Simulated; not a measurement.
# The Hf2COF MXene monolayer between two gates, part 3 of 4

Wanted: Fermi level and gate voltage of the Hf2COF MXene monolayer as it is charged.

Plane-wave DFT, PBEsol-D3(BJ), built-in PAW (the session's first sound run).

So far. Step 6 (Gated layer, added electrons 2×10¹³ per cm², start …): Against the uncharged case this takes +0.84 V.

### Step 7. Gated layer, added electrons -2×10¹³ per cm², start atoms

Input file input.yaml:

```yaml
crystal:
  lattice:
    - [3.2103176498, 0.0, 0.0]
    - [-1.6051588249, 2.780216639, 0.0]
    - [0.0, 0.0, 39.692385805]
  atoms:
    - { symbol: F, position: [0.3333333333, 0.6666666667, 0.4383712303] }
    - { symbol: Hf, position: [0.6666666667, 0.3333333333, 0.4716199253] }
    - { symbol: C, position: [0.0, 0.0, 0.501903317] }
    - { symbol: Hf, position: [0.3333333333, 0.6666666667, 0.5370736329] }
    - { symbol: O, position: [0.6666666667, 0.3333333333, 0.5616287697] }
  periodic: [true, true, false]
  symmetry: { detect: true }
total_charge: 0.01785
kpoints:
  mp_grid: { grid: [54, 54, 1] }
hamiltonian:
  xc: pbesol
  dispersion: d3bj
scf:
  occupations: { method: fermi_dirac, width: 0.02585 }
  convergence: { dr2_threshold: 1.0e-10 }
output:
  forces: true
  eigenvalues: true
  write_potential: true
  write_density: true
  volumetric_format: npy
external_charges:
  - { charge: 0, barrier: 10, axis: 3, height: 25.792, sigma: 0.25 }
  - { charge: -0.008925, axis: 3, height: 27.292, sigma: 0.5 }
  - { charge: 0, barrier: 10, axis: 3, height: 13.9, sigma: 0.25 }
  - { charge: -0.008925, axis: 3, height: 12.4, sigma: 0.5 }
```

On the command line:

```console
$ dft run input.yaml --threads 8 --pin off --max-ram 12288MiB --backend cpu --events-out ev --progress --plain --runs-dir out
```

Numbers of over 12 decimals in the logs are rounded to 6 here.

What it wrote:

```text
[...]
Crystal: 5 atoms, lattice volume = 354.270 Å³
Basis set: ecut = 420 eV, 6997 PW (Γ), exchange–correlation on 48×48×540 points (8 copies of the dense FFT grid, shifted against one another)
Bands: 42, of which v1, the nominal top of the filled ones, is band 34 counted from 1 (33 counted from 0)
Symmetry: 6 space group operations
[...]
k-points: 271 of 2916 (time reversal used)
[...]
--- Band table (eV; the first three rows and the last of 271) ---
  k-point 0: bands = [... 30 lower, -10.4075, -8.5538, -7.3902, -7.3902, -4.1201, -4.1201, -4.0459, -3.2530, ... 4 higher]
  k-point 1: bands = [... 30 lower, -10.4043, -8.5476, -7.4081, -7.3940, -4.1765, -4.1143, -3.9931, -3.2556, ... 4 higher]
  k-point 2: bands = [... 30 lower, -10.3948, -8.5297, -7.4602, -7.4054, -4.2616, -4.0969, -3.9203, -3.2613, ... 4 higher]
  k-point 270: bands = [... 30 lower, -10.0511, -9.0537, -8.8006, -8.5643, -4.1102, -3.2288, -2.8438, -1.5662, ... 4 higher]
[key lines of the parts left out:]
SCF converged after 13 iterations
Free energy (F): -32810.517776 eV
Fermi energy:    -5.106401 eV
```

Run time: 1.9 min. Hardware: 8 threads of Intel Xeon Platinum 8259CL at 2.50GHz (Skylake/Cascade Lake), shared host; peak memory 2.9 GiB; 15 min of CPU time.

Against the uncharged case this takes -0.85 V.

### Step 8. Gated layer, added electrons 6×10¹³ per cm²

input.yaml, the sections that differ from step 7:

```yaml
total_charge: -0.053552
kpoints:
  mp_grid: { grid: [54, 54, 1] }
  band_path:
    path: [[0, 0, 0], [0.5, 0, 0], [0.33333333, 0.33333333, 0], [0, 0, 0]]
    npoints: 16
output:
  forces: true
  eigenvalues: true
  dos: { projected: true, e_range: [-3, 3], de: 0.01 }
  write_potential: true
  write_density: true
  volumetric_format: npy
  elf: true
external_charges:
  - { charge: 0, barrier: 10, axis: 3, height: 25.792, sigma: 0.25 }
  - { charge: 0.026776, axis: 3, height: 27.292, sigma: 0.5 }
  - { charge: 0, barrier: 10, axis: 3, height: 13.9, sigma: 0.25 }
  - { charge: 0.026776, axis: 3, height: 12.4, sigma: 0.5 }
# crystal, hamiltonian, scf: as in step 7
```

What it wrote:

```text
[...]
Crystal: 5 atoms, lattice volume = 354.270 Å³
Basis set: ecut = 420 eV, 6997 PW (Γ), exchange–correlation on 48×48×540 points (8 copies of the dense FFT grid, shifted against one another)
Bands: 42, of which v1, the nominal top of the filled ones, is band 35 counted from 1 (34 counted from 0)
Symmetry: 6 space group operations
[...]
k-points: 271 of 2916 (time reversal used)
[...]
--- Band table (eV; the first three rows and the last of 271) ---
  k-point 0: bands = [... 31 lower, -5.3022, -4.0509, -4.0509, -0.8715, -0.7791, -0.7791, -0.2345, 1.4159, ... 3 higher]
  k-point 1: bands = [... 31 lower, -5.2952, -4.0693, -4.0547, -0.9170, -0.7734, -0.7327, -0.2396, 1.4141, ... 3 higher]
  k-point 2: bands = [... 31 lower, -5.2751, -4.1228, -4.0657, -0.9914, -0.7560, -0.6569, -0.2540, 1.4102, ... 3 higher]
  k-point 270: bands = [... 31 lower, -5.7668, -5.4497, -5.3083, -0.7999, 0.1036, 0.4750, 1.7325, 1.8012, ... 3 higher]
[key lines of the parts left out:]
SCF converged after 14 iterations
Free energy (F): -32810.765448 eV
Fermi energy:    -1.734724 eV
```

Run time: 2.3 min. Hardware: 8 threads; peak memory 2.9 GiB.

Running mean over a fixed 2.8 Å (it still follows the layers) of the planar mean; beyond a gate it holds the 10 eV model barrier. Table of electron's electrostatic potential energy less the Fermi level by z:

z (Å), electron's electrostatic potential energy less the Fermi level (eV) and a bar from the least value:
```
        4       10.7 ###########################
        5       10.7 ###########################
        6       10.7 ###########################
        7       10.7 ###########################
        8       10.7 ###########################
        9       10.7 ###########################
       10       10.7 ###########################
       11       10.7 ###########################
       12       10.8 ###########################
       13        9.3 #########################
       14        6.2 #####################
       15        3.1 ##################
       16        0.9 ###############
       17       -3.2 ##########
       18       -8.9 ##
       19      -10.7 
       20      -10.7 
       21      -10.6 
       22       -7.5 ####
       23       -1.5 ############
       24        3.6 ##################
       25        6.2 #####################
       26        9.3 #########################
       27       12.3 #############################
       28       12.9 ##############################
       29       12.8 ##############################
       30       12.8 ##############################
       31       12.8 ##############################
       32       12.8 ##############################
       33       12.8 ##############################
       34       12.8 ##############################
       35       12.8 ##############################
       36       12.8 ##############################
```

Against the uncharged case this takes +2.53 V.

### Step 9. Gated layer, added electrons -6×10¹³ per cm²

input.yaml: that of step 8 with these lines changed.

```diff
@@ -13,3 +13,3 @@
   symmetry: { detect: true }
-total_charge: -0.053552
+total_charge: 0.053552
 kpoints:
@@ -35,4 +35,4 @@
   - { charge: 0, barrier: 10, axis: 3, height: 25.792, sigma: 0.25 }
-  - { charge: 0.026776, axis: 3, height: 27.292, sigma: 0.5 }
+  - { charge: -0.026776, axis: 3, height: 27.292, sigma: 0.5 }
   - { charge: 0, barrier: 10, axis: 3, height: 13.9, sigma: 0.25 }
-  - { charge: 0.026776, axis: 3, height: 12.4, sigma: 0.5 }
+  - { charge: -0.026776, axis: 3, height: 12.4, sigma: 0.5 }
```

What it wrote:

```text
[...]
Crystal: 5 atoms, lattice volume = 354.270 Å³
Basis set: ecut = 420 eV, 6997 PW (Γ), exchange–correlation on 48×48×540 points (8 copies of the dense FFT grid, shifted against one another)
Bands: 42, of which v1, the nominal top of the filled ones, is band 34 counted from 1 (33 counted from 0)
Symmetry: 6 space group operations
[...]
k-points: 271 of 2916 (time reversal used)
[...]
--- Band table (eV; the first three rows and the last of 271) ---
  k-point 0: bands = [... 30 lower, -12.0556, -10.1928, -9.0721, -9.0721, -5.8031, -5.8031, -5.6799, -4.7858, ... 4 higher]
  k-point 1: bands = [... 30 lower, -12.0524, -10.1869, -9.0898, -9.0760, -5.8475, -5.7973, -5.6407, -4.7878, ... 4 higher]
  k-point 2: bands = [... 30 lower, -12.0429, -10.1702, -9.1413, -9.0875, -5.9282, -5.7799, -5.5766, -4.7921, ... 4 higher]
  k-point 270: bands = [... 30 lower, -11.7194, -10.7087, -10.4887, -10.2041, -5.7775, -4.9078, -4.5170, -3.2287, ... 4 higher]
[key lines of the parts left out:]
SCF converged after 13 iterations
Free energy (F): -32810.308854 eV
Fermi energy:    -6.802850 eV
```

Elapsed: 2.3 min, on 8 threads; peak memory 2.9 GiB.

The density of states has structure finer than the step of the table below, so its rows give means over 0.1 eV, whole bins alone (the curve runs from -3 to 1.99 eV). Peaks (eV: height): -2.95: 6.03, -2.68: 6.12, -0.68: 2.03, 0.35: 2.15, 1.05: 2.57.

The density of states by energy, zero at the Fermi level; means over each step:

```
energy (eV)  density of states (states/eV a cell)
       -2.9                                  3.97
       -2.8                                  3.14
       -2.7                                  4.27
       -2.6                                  2.03
       -2.5                                 0.990
       -2.4                                 0.859
       -2.3                                 0.640
       -2.2                                     0
       -2.1                                     0
       -2.0                                     0
       -1.9                                     0
       -1.8                                     0
       -1.7                                     0
       -1.6                                     0
       -1.5                                     0
       -1.4                                     0
       -1.3                                     0
       -1.2                                     0
       -1.1                                     0
       -1.0                                     0
       -0.9                                     0
       -0.8                                     0
       -0.7                                 0.724
       -0.6                                  1.46
       -0.5                                  1.35
       -0.4                                  1.32
       -0.3                                  1.31
       -0.2                                  1.31
       -0.1                                  1.32
        0.0                                  1.34
        0.1                                  1.38
        0.2                                  1.44
        0.3                                  1.69
        0.4                                  1.51
        0.5                                  1.13
        0.6                                  1.09
        0.7                                  1.32
        0.8                                  1.29
        0.9                                  1.36
        1.0                                  1.74
        1.1                                  1.62
        1.2                                  1.41
        1.3                                  1.63
        1.4                                  1.74
        1.5                                  1.46
        1.6                                  1.35
        1.7                                  1.30
        1.8                                  1.39
        1.9                                  1.22
```

Against the uncharged case this takes -2.54 V.

### Step 10. The series together

This step: plane-wave DFT, PBEsol-D3(BJ), built-in PAW; charging by gates.

The potential behind each gate is read from every run and counted from the uncharged case.

Voltage on the gate against the layer's Fermi level, from the uncharged case, mean of the two gates. Table of gate voltage by added electrons:

```
added electrons (10¹³ per cm²)  gate voltage (V)
                         -6.00             -2.54
                         -2.00            -0.846
                         -0.50            -0.211
                          0.00                 0
                          0.50             0.211
                          2.00             0.844
                          6.00              2.53
```

Charge step over voltage step between neighbouring densities. Table of total capacitance by added electrons:

```
added electrons (10¹³ per cm²)  total capacitance (µF/cm²)
                         -4.00                        3.78
                         -1.25                        3.79
                         -0.25                        3.79
                          0.25                        3.79
                          1.25                        3.80
                          4.00                        3.81
```

By hand: 10¹³ electrons per cm² are 0.001 e/Å², which by Gauss's law end a field of 0.181 V/Å. At 6×10¹³ holes per cm², shared by two gates, the field towards a gate is 0.543 V/Å, which over the 5 Å from the outer atoms would drop 2.71 V; the run needs 2.54 V.

(Part 3 of 4 ends here.)

[Logs are printed without paths, hosts, clocks, repeated set-up lines and the standing remarks that a program may print on its own settings, such as how far it seeks lower states.]

[Hosts, paths, dates, database ids (printed as entryN), source tags and the programs' standing remarks are cut or masked in the printed files.]

[Maps of the electrostatic potential energy from the program leave out the sawtooth potential of an applied field or a dipole correction, so their vacuum need not be flat; planar profiles and work functions include it.]
